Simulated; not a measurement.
# Stretching the linear Mo chain, moments started antiparallel

Wanted: energy, moment and open channels of the linear Mo chain, moments started antiparallel from 12 % compression to 30 % stretch.

Program: an electronic-structure code. Level of theory: DFT PBE, plane waves, PAW; relaxation of a chain's period, in the first sound run; inputs show where later runs differ. Results are calculated unless marked as measured.

## (1) The starting structure

The cell holds 2 atoms: 2 Mo. Cell: a = 7.500 Å, b = 7.500 Å, c = 5.852 Å, α = 90.0°, β = 90.0°, γ = 90.0°. Vacuum lies along a and b. The structure's axis is c.

## (2) Relaxation of atoms and period

Band widths follow the bond lengths, so the chain is relaxed first. The atoms and the third cell vector are free; the box across stays fixed as vacuum. Moments are seeded so that a magnetic state can form if it lies lower. A Fermi-Dirac smearing is set since the result may be a metal. The pressure printed is a third of the stress's trace over the whole box, vacuum included; only the stress along the axis is relaxed.

Input file input.yaml:

```yaml
crystal:
  lattice:
    - [7.5, 0.0, 0.0]
    - [0.0, 7.5, 0.0]
    - [0.0, 0.0, 5.852]
  atoms:
    - { symbol: Mo, position: [0.5, 0.5, 0.0], spin: 3.0 }
    - { symbol: Mo, position: [0.5, 0.5, 0.5], spin: -3.0 }
magnetization:
  spin_polarized: true
kpoints:
  mp_grid: { grid: [1, 1, 14] }
scf:
  occupations: { method: fermi_dirac, width: 0.05 }
hamiltonian:
  xc: pbe
relax:
  cell: { fix: [a, b, alpha, beta, gamma] }
  max_steps: 60
```

Launch:

```bash
> dft run input.yaml --threads 4 --pin off --max-ram 8192MiB --backend cpu --events-out ev --progress --plain --runs-dir out
```

Numbers of over 12 decimals in the logs are rounded to 6 here.

What it wrote:

```text
Engine: dft, aarch64-unknown-linux-gnu
Pseudopotentials: kind: paw
Pseudopotential: Mo, paw, valence charge 14, recommended cutoff 420 eV (normal), Mo.paw
Functional definition: PBE
  parameter kappa = 0.804
  parameter beta = 0.066725
  exchange = pbe_x(kappa = kappa, mu = beta*pi^2/3)
  correlation = pbe_c(beta = beta)
Crystal: 2 atoms, lattice volume = 329.175 Å³
Basis set: ecut = 420 eV, 6427 PW (Γ), exchange–correlation on 108×108×80 points (8 copies of the dense FFT grid, shifted against one another)
Bands: 21, of which v1, the nominal top of the filled ones, is band 14 counted from 1 (13 counted from 0)
Symmetry: 16 space group operations
Space group: P4/mmm (ITA 123), of the structure as read, at distance tolerance 6.9e-5 Å
Magnetic group: BNS 123.348 (UNI 1008), of the structure as read, at distance tolerance 6.9e-5 Å
k-points: 8 of 14
Non-local potential: Mo, projectors of the file, l = 0: 3, l = 1: 2, l = 2: 2, l = 3: 1
PAW form: soft (Blöchl's): semilocal exchange-correlation on the pseudo side does not see the compensation charge
PAW one-centre angular grid: Mo, 590 points (default); XC on 64 Gauss nodes
Initial density: superposition of atomic densities (neutral atoms: chi_scale 0, normalization atom)
Starting moments: Σ|m| = 6 μB on 2 of 2 sites
Starting magnetic order: antiferromagnet; a translation exchanges its spin sublattices: spin-degenerate at every k-point
Initial wavefunctions: pseudopotential atomic-orbital guess
Functional: x = pbe(κ = 0.804, μ = 0.219515), c = pbe(β = 0.066725)
iter 1 solved again at ethr=2.22e-3 eV; its pass at ethr=3.10e-3 eV (dr2=6.20e-1 eV) is discarded
SCF iter   1: F=—  HF=-9901.079805 eV  |F-HF|=—  |Δ(HF+E_count)|=         —  Δρ=1.09e-2 (↑1.09e-2 ↓1.09e-2)  dr2=6.28e-1  dr2_m=2.49e-1  M=0.000 μB ∫|m|=7.247 μB  β_m=0.30  ethr=2.22e-3  ⟨swp⟩=1.0  Hψ=957  notcnv=0
Mixer restart at iter 1: flushing history
preconditioner: auto → Resta (q_TF=auto, 1.809 Å⁻¹)  ε∞=10.3  [insulator: Δε(μ)=0.176 eV  Ē_g=2.322 eV  σ=0.050 eV  W_gap=0.68  n_scr=30 (ndim 8)  ℏωp=7.1 eV  f_vac=0.606  D(μ)=4.93/eV (n_scr^D=26)  ε∞_Penn≈10.3  vacuum switching on, ρ_ref=3.9e-4 e/Å³]
spin=Collinear: Resta preconditioning applied to the charge; magnetization (m = ρ↑ − ρ↓) channel mixes plain (no charge-response kernel on spin).
SCF iter   2: F=—  HF=-9901.232124 eV  |F-HF|=—  |Δ(HF+E_count)|=   1.52e-1  Δρ=8.99e-3 (↑8.99e-3 ↓8.99e-3)  dr2=2.26e-1  dr2_m=2.06e-1  M=0.000 μB ∫|m|=7.603 μB  β_m=0.65  ethr=2.22e-3  ⟨swp⟩=2.0  Hψ=214  notcnv=0
SCF iter   3: F=—  HF=-9902.145813 eV  |F-HF|=—  |Δ(HF+E_count)|=         —  Δρ=7.31e-3 (↑7.31e-3 ↓7.31e-3)  dr2=4.73e-2  dr2_m=1.57e-1  M=0.000 μB ∫|m|=8.967 μB  β_m=0.65  ethr=8.08e-4  ⟨swp⟩=2.1  Hψ=322  notcnv=0  defer=7
Mixer restart at iter 3: flushing history
SCF iter   4: F=—  HF=-9902.126686 eV  |F-HF|=—  |Δ(HF+E_count)|=   1.91e-2  Δρ=2.73e-3 (↑2.73e-3 ↓2.73e-3)  dr2=1.15e-2  dr2_m=2.17e-2  M=0.000 μB ∫|m|=9.044 μB  β_m=0.82  ethr=1.69e-4  ⟨swp⟩=2.6  Hψ=277  notcnv=0  defer=8
SCF iter   5: F=—  HF=-9902.123123 eV  |F-HF|=—  |Δ(HF+E_count)|=   3.56e-3  Δρ=3.04e-4 (↑3.04e-4 ↓3.04e-4)  dr2=2.81e-3  dr2_m=1.88e-4  M=0.000 μB ∫|m|=9.115 μB  β_m=0.91  ethr=4.09e-5  ⟨swp⟩=3.0  Hψ=307  notcnv=0  defer=8
SCF iter   6: F=—  HF=-9902.122713 eV  |F-HF|=—  |Δ(HF+E_count)|=   4.10e-4  Δρ=1.91e-4 (↑1.91e-4 ↓1.91e-4)  dr2=6.69e-4  dr2_m=5.86e-5  M=0.000 μB ∫|m|=9.120 μB  β_m=0.96  ethr=1.00e-5  ⟨swp⟩=2.0  Hψ=220  notcnv=0  defer=8
SCF iter   7: F=—  HF=-9902.122915 eV  |F-HF|=—  |Δ(HF+E_count)|=   2.02e-4  Δρ=5.52e-5 (↑5.52e-5 ↓5.52e-5)  dr2=9.21e-5  dr2_m=3.62e-6  M=0.000 μB ∫|m|=9.120 μB  β_m=0.98  ethr=2.39e-6  ⟨swp⟩=2.2  Hψ=253  notcnv=0  defer=8
SCF iter   8: F=—  HF=-9902.122965 eV  |F-HF|=—  |Δ(HF+E_count)|=   4.99e-5  Δρ=1.26e-5 (↑1.26e-5 ↓1.26e-5)  dr2=2.97e-6  dr2_m=1.26e-7  M=0.000 μB ∫|m|=9.117 μB  β_m=0.99  ethr=3.29e-7  ⟨swp⟩=2.0  Hψ=220  notcnv=0  defer=8
SCF iter   9: F=—  HF=-9902.122990 eV  |F-HF|=—  |Δ(HF+E_count)|=   2.43e-5  Δρ=3.40e-6 (↑3.40e-6 ↓3.40e-6)  dr2=1.79e-7  dr2_m=1.48e-8  M=0.000 μB ∫|m|=9.117 μB  β_m=0.99  ethr=1.06e-8  ⟨swp⟩=3.2  Hψ=256  notcnv=0  defer=8
SCF iter  10: F=-9902.122994 eV  HF=-9902.122994 eV  |F-HF|=4.40e-7  |Δ(HF+E_count)|=   4.06e-6  Δρ=6.53e-7 (↑6.53e-7 ↓6.53e-7)  dr2=9.65e-9  dr2_m=3.42e-10  M=0.000 μB ∫|m|=9.117 μB  ethr=3.57e-10  ⟨swp⟩=2.2  Hψ=539  notcnv=0
SCF 1 converged in 10 iterations: F = -9902.122994 eV  dr2 = 9.65e-9
  greatest PAW one-centre occupation: 0.999 electrons in one spin orbital (limit 2), on the Mo atom at site 1 (counted from 0), in its partial waves of l = 0
relax step   1: F+E_penalty+E_count = -9902.12299405 eV  Δ(F+E_penalty+E_count) = +0.000e0 eV  max|allowed force component| = 0.000e0 eV/Å  Δτ_max = 0.0000 Å  P = -1.386 GPa  Ω = 329.175 Å³  fix = [a, b, alpha, beta, gamma]  reactions: a -0.233, b -0.233 GPa  (10 SCF iters, dr2 threshold 1.00e-7 eV, accepted)
Crystal: 2 atoms, lattice volume = 313.128 Å³
Basis set: ecut = 420 eV, 6179 PW (Γ), exchange–correlation on 108×108×80 points (8 copies of the dense FFT grid, shifted against one another)
Initial density: handed on by an earlier stage of this run
Starting moments: Σ|m| = 6 μB on 2 of 2 sites; this step starts from the density that it was given
Initial wavefunctions: those handed on with the density
iter 1 solved again at ethr=4.26e-5 eV; its pass at ethr=3.10e-3 eV (dr2=1.19e-2 eV) is discarded
SCF iter   1: F=—  HF=-9902.522202 eV  |F-HF|=—  |Δ(HF+E_count)|=         —  Δρ=3.62e-3 (↑3.62e-3 ↓3.62e-3)  dr2=1.32e-2  dr2_m=3.49e-2  M=0.000 μB ∫|m|=8.547 μB  β_m=0.30  ethr=4.26e-5  ⟨swp⟩=1.8  Hψ=1038  notcnv=0
preconditioner: auto → Resta (q_TF=auto, 1.824 Å⁻¹)  ε∞=5.9  [insulator: Δε(μ)=0.777 eV  Ē_g=3.272 eV  σ=0.050 eV  W_gap=1.00  n_scr=30 (ndim 8)  ℏωp=7.3 eV  f_vac=0.627  D(μ)=0.01/eV (n_scr^D=0)  ε∞_Penn≈5.9  vacuum switching on, ρ_ref=7.8e-4 e/Å³]
spin=Collinear: Resta preconditioning applied to the charge; magnetization (m = ρ↑ − ρ↓) channel mixes plain (no charge-response kernel on spin).
SCF iter   2: F=—  HF=-9902.511694 eV  |F-HF|=—  |Δ(HF+E_count)|=   1.05e-2  Δρ=2.48e-3 (↑2.48e-3 ↓2.48e-3)  dr2=6.44e-3  dr2_m=1.63e-2  M=0.000 μB ∫|m|=8.553 μB  β_m=0.62  ethr=4.26e-5  ⟨swp⟩=1.1  Hψ=177  notcnv=0
SCF iter   3: F=—  HF=-9902.504180 eV  |F-HF|=—  |Δ(HF+E_count)|=   7.51e-3  Δρ=1.47e-4 (↑1.47e-4 ↓1.47e-4)  dr2=1.93e-4  dr2_m=3.62e-5  M=0.000 μB ∫|m|=8.564 μB  β_m=0.73  ethr=2.30e-5  ⟨swp⟩=2.0  Hψ=308  notcnv=0
[...]
SCF 3 converged in 7 iterations: F = -9902.884184 eV  dr2 = 1.02e-8
relax step   3: F+E_penalty+E_count = -9902.88418441 eV  Δ(F+E_penalty+E_count) = -3.800e-1 eV  max|allowed force component| = 0.000e0 eV/Å  Δτ_max = 0.0000 Å  P = -1.376 GPa  Ω = 297.080 Å³  energy of the carried Pulay correction = +9.041e-4 eV  fix = [a, b, alpha, beta, gamma]  reactions: a -0.262, b -0.262 GPa  (7 SCF iters, dr2 threshold 2.00e-7 eV, accepted)
[...]
relax step   4: F+E_penalty+E_count = -9903.19360922 eV  Δ(F+E_penalty+E_count) = -3.094e-1 eV  max|allowed force component| = 0.000e0 eV/Å  Δτ_max = 0.0000 Å  P = -0.965 GPa  Ω = 281.033 Å³  energy of the carried Pulay correction = +1.393e-3 eV  fix = [a, b, alpha, beta, gamma]  reactions: a -0.280, b -0.280 GPa  (7 SCF iters, dr2 threshold 2.00e-7 eV, accepted)
[...]
relax step   5: F+E_penalty+E_count = -9903.33773531 eV  Δ(F+E_penalty+E_count) = -1.441e-1 eV  max|allowed force component| = 0.000e0 eV/Å  Δτ_max = 0.0000 Å  P = -0.387 GPa  Ω = 264.986 Å³  energy of the carried Pulay correction = +1.910e-3 eV  fix = [a, b, alpha, beta, gamma]  reactions: a -0.287, b -0.287 GPa  (8 SCF iters, dr2 threshold 2.00e-7 eV, accepted)
[...]
relax step   6: F+E_penalty+E_count = -9903.33718452 eV  Δ(F+E_penalty+E_count) = +5.508e-4 eV  max|allowed force component| = 0.000e0 eV/Å  Δτ_max = 0.0000 Å  P = -0.075 GPa  Ω = 259.697 Å³  energy of the carried Pulay correction = +2.086e-3 eV  fix = [a, b, alpha, beta, gamma]  (6 SCF iters, dr2 threshold 2.00e-7 eV, rejected (line search))
[...]
relax step   7: F+E_penalty+E_count = -9903.34179002 eV  Δ(F+E_penalty+E_count) = -4.055e-3 eV  max|allowed force component| = 0.000e0 eV/Å  Δτ_max = 0.0000 Å  P = -0.162 GPa  Ω = 262.341 Å³  energy of the carried Pulay correction = +1.997e-3 eV  fix = [a, b, alpha, beta, gamma]  reactions: a -0.290, b -0.290 GPa  (10 SCF iters, accepted)
[...]
relax step   8: F+E_penalty+E_count = -9903.34189407 eV  Δ(F+E_penalty+E_count) = -1.041e-4 eV  max|allowed force component| = 0.000e0 eV/Å  Δτ_max = 0.0000 Å  P = -0.191 GPa  Ω = 262.705 Å³  energy of the carried Pulay correction = +1.985e-3 eV  fix = [a, b, alpha, beta, gamma]  reactions: a -0.290, b -0.290 GPa  (6 SCF iters, dr2 threshold 2.18e-8 eV, accepted)
Basis set: ecut = 420 eV, 5135 PW (Γ), exchange–correlation on 108×108×64 points (8 copies of the dense FFT grid, shifted against one another)
Initial wavefunctions: pseudopotential atomic-orbital guess (no wavefunctions were taken with the density)
iter 1 solved again at ethr=2.69e-7 eV; its pass at ethr=3.10e-3 eV (dr2=7.52e-5 eV) is discarded
SCF iter   1: F=—  HF=-9903.340756 eV  |F-HF|=—  |Δ(HF+E_count)|=         —  Δρ=6.95e-5 (↑6.95e-5 ↓6.95e-5)  dr2=5.68e-6  dr2_m=1.18e-6  M=0.000 μB ∫|m|=5.748 μB  β_m=0.65  ethr=2.69e-7  ⟨swp⟩=3.9  Hψ=1289  notcnv=0
preconditioner: auto → Resta (q_TF=auto, 1.879 Å⁻¹)  ε∞=5.2  [insulator: Δε(μ)=0.261 eV  Ē_g=3.892 eV  σ=0.050 eV  W_gap=0.51  n_scr=38 (ndim 8)  ℏωp=7.9 eV  f_vac=0.630  D(μ)=1.62/eV (n_scr^D=4)  ε∞_Penn≈5.2  vacuum switching on, ρ_ref=1.1e-3 e/Å³]
spin=Collinear: Resta preconditioning applied to the charge; magnetization (m = ρ↑ − ρ↓) channel mixes plain (no charge-response kernel on spin).
SCF iter   2: F=—  HF=-9903.340598 eV  |F-HF|=—  |Δ(HF+E_count)|=   1.59e-4  Δρ=2.53e-5 (↑2.53e-5 ↓2.53e-5)  dr2=7.19e-7  dr2_m=1.75e-7  M=0.000 μB ∫|m|=5.747 μB  β_m=0.63  ethr=2.03e-8  ⟨swp⟩=2.5  Hψ=281  notcnv=0
SCF iter   3: F=—  HF=-9903.340599 eV  |F-HF|=—  |Δ(HF+E_count)|=   1.16e-6  Δρ=2.56e-6 (↑2.56e-6 ↓2.56e-6)  dr2=7.15e-9  dr2_m=2.55e-9  M=0.000 μB ∫|m|=5.747 μB  β_m=0.66  ethr=2.57e-9  ⟨swp⟩=2.8  Hψ=283  notcnv=0
SCF iter   4: F=—  HF=-9903.340599 eV  |F-HF|=—  |Δ(HF+E_count)|=   3.83e-8  Δρ=5.71e-7 (↑5.71e-7 ↓5.71e-7)  dr2=1.07e-9  dr2_m=1.86e-10  M=0.000 μB ∫|m|=5.747 μB  β_m=0.83  ethr=2.55e-11  ⟨swp⟩=2.0  Hψ=259  notcnv=0
SCF iter   5: F=—  HF=-9903.340599 eV  |F-HF|=—  |Δ(HF+E_count)|=   4.81e-8  Δρ=8.54e-8 (↑8.54e-8 ↓8.54e-8)  dr2=4.63e-11  dr2_m=9.35e-12  M=0.000 μB ∫|m|=5.747 μB  β_m=0.92  ethr=3.82e-12  ⟨swp⟩=2.2  Hψ=268  notcnv=0
SCF iter   6: F=—  HF=-9903.340599 eV  |F-HF|=—  |Δ(HF+E_count)|=  7.28e-12  Δρ=1.94e-8 (↑1.94e-8 ↓1.94e-8)  dr2=2.15e-12  dr2_m=5.00e-13  M=0.000 μB ∫|m|=5.747 μB  β_m=0.96  ethr=1.00e-12  ⟨swp⟩=2.1  Hψ=185  notcnv=0
SCF iter   7: F=-9903.340599 eV  HF=-9903.340599 eV  |F-HF|=0.00e0  |Δ(HF+E_count)|=  3.64e-12  Δρ=5.36e-9 (↑5.36e-9 ↓5.36e-9)  dr2=3.86e-13  dr2_m=2.21e-14  M=0.000 μB ∫|m|=5.747 μB  ethr=1.00e-12  ⟨swp⟩=4.0  Hψ=623  notcnv=0
SCF 9 converged in 7 iterations: F = -9903.340599 eV  dr2 = 3.86e-13
relax step   9: F+E_penalty+E_count = -9903.34059905 eV  Δ(F+E_penalty+E_count) = +1.295e-3 eV  max|allowed force component| = 0.000e0 eV/Å  Δτ_max = 0.0000 Å  P = -0.193 GPa  Ω = 262.705 Å³  fix = [a, b, alpha, beta, gamma]  reactions: a -0.291, b -0.291 GPa  stress off target by 2.95e-3 GPa on what of the cell is left free  SCF on the basis re-selected at this cell (its energy is not comparable with the rows above)  (7 SCF iters)
basis re-selected at this cell: Δ(F+E_penalty+E_count) = +1.295e-3 eV, ΔP = -0.002 GPa vs the last step (what re-selecting the basis moved, of the pressure what is left beyond the Pulay correction that the steps carried, after the strain that the cell walked since its last selection, with what the two solves' SCF thresholds leave and, on support functions, any second-order correction that the steps lacked; it is no measure of the basis error at this ecutwfc). The dense FFT grid was sized anew with the basis: this SCF ran on 54×54×32 points, the steps before it on 54×54×40, so part of this shift can come from that change (see relax.cell in the input reference). [rest of the remark cut]
SCF converged after 7 iterations
Magnetization: 0.0000 μB (14.0000 up, 14.0000 down)
Absolute magnetization: 5.7473 μB (∫|ρ↑−ρ↓|, with the PAW one-centre terms)
Spin contamination: 2.2382 ħ² per cell (⟨S²⟩ above its minimum at these occupations)
Per-site moments (μB) at R_I (Å): [(1.746978, 0.963253), (-1.746978, 0.963253)]
Free energy (F): -9903.340599 eV
Harris-Foulkes:  -9903.340599 eV  (|F-HF|=0.00e0)
Internal energy: -9903.328175 eV  (E = F + TS)
E sigma→0 (E₀):  -9903.334387 eV
Entropy (-TS):   -0.012424 eV (-6.212 meV/atom)
Fermi energy:    -1.378192 eV
--- Per-component energies (eV) ---
  E_band       = -711.335902
  E_kinetic    = 882.690312
  E_local      = -6229.299358  (includes V_loc(G=0)·N_el)
  E_nonlocal   = 298.459682
  E_hartree    = 2539.864774
  E_xc         = -360.258122
  E_vxc        = -448.623048  (∫ρ·V_xc dr)
  E_paw        = -6407.168064  (= ΣΔE_a)
  E_vpaw       = -294.293183  (= ΣTr[D̂ρ^β])
  E_aug_tail   = 0.000090  (compensation charges beyond the density's cutoff)
  E_ewald      = -627.617490
  E_smearing   = -0.012424  (= −TS)
  E_closure    = -0.000000  (closes the sum)
  Σ components = -9903.340599   (vs F -9903.340599, Δ=0.00e0)
--- Forces (eV/Å), atoms counted from 1 ---
  atom   1  Mo     0.00000000    -0.00000000     0.00000000
  atom   2  Mo     0.00000000    -0.00000000     0.00000000
  max |Σ_I F_I| component: 7.57e-29 eV/Å
--- Stress (GPa, compression-positive) ---
       -0.290923       0.000000       0.000000
        0.000000      -0.290923       0.000000
        0.000000       0.000000       0.002950
  P = ⅓ Tr σ = -0.1930 GPa (-1.930 kbar)
--- Relaxed structure (8 steps of the walk, 7 accepted, 1 SCFs on fresh bases) ---
  F+E_penalty+E_count = -9903.34059905 eV   max|allowed force component| = 0.000e0 eV/Å   (the final SCF, on the basis selected at the relaxed cell)
  cell:  # Å, volume = 262.7053 Å³
    - [7.5, 0.0, 0.0]
    - [0.0, 7.5, 0.0]
    - [0.0, 0.0, 4.670317]
  atoms:
    - { symbol: Mo, position: [0.5, 0.5, 0.0] }
    - { symbol: Mo, position: [0.5, 0.5, 0.5] }
```

Wall time 8.7 s (4 threads of Arm Neoverse V2, shared host); peak memory 0.59 GiB; 31 s of CPU time.

Relaxation path:

```tsv
step	energy less that of the first step (eV)	largest force component (eV/Å)	pressure (GPa)	volume (Å³)
1	0.0000	0.0000	-1.39	329.17
2	-0.3812	0.0000	-1.45	313.13
3	-0.7612	0.0000	-1.38	297.08
4	-1.0706	0.0000	-0.96	281.03
5	-1.2147	0.0000	-0.39	264.99
6	-1.2142	0.0000	-0.07	259.70
7	-1.2188	0.0000	-0.16	262.34
8	-1.2189	0.0000	-0.19	262.71
9*	-1.2176	0.0000	-0.19	262.71
```

Relaxation steps marked * repeat the geometry before them on a plane-wave basis chosen anew for their cell, so energy and pressure can jump there. Relaxation step 6 was tried and not accepted.

The run keeps the 16 symmetry operations that it works with, so distortions that break them were not tested.

```tsv
cell as run	before	after	change
c (Å)	5.852	4.670	-20.2 %
```

Final coordinates:

```cif
data_structure
_symmetry_space_group_name_H-M 'P 1'
_symmetry_Int_Tables_number 1
_cell_length_a 7.5000
_cell_length_b 7.5000
_cell_length_c 4.6703
_cell_angle_alpha 90.000
_cell_angle_beta 90.000
_cell_angle_gamma 90.000
_cell_volume 262.71
loop_
_atom_site_label
_atom_site_type_symbol
_atom_site_fract_x
_atom_site_fract_y
_atom_site_fract_z
_atom_site_occupancy
Mo1 Mo 0.50000 0.50000 0.00000 1
Mo2 Mo 0.50000 0.50000 0.50000 1
```

This step gave:

```
energy at zero smearing    : -9903.3344 eV
absolute moment            : 5.747 μB
cell length along the wire : 4.670 Å
```

Site moment by atom:

```tsv
atom	site moment (μB)
Mo1	1.75
Mo2	-1.75
```

The cell's length comes to 4.670 Å with an absolute moment of 5.75 μB a cell. That is -20 % against the start, more than a small adjustment.

The cell shrank by 20.2 % in its periodic edges.

[end of part 1 of 3]

[Logs are printed without paths, hosts, clocks, repeated set-up lines and the standing remarks that a program may print on its own settings, such as how far it seeks lower states.]

[Hosts, paths, dates, database ids (printed as entryN), source tags and the programs' standing remarks are cut or masked in the printed files.]
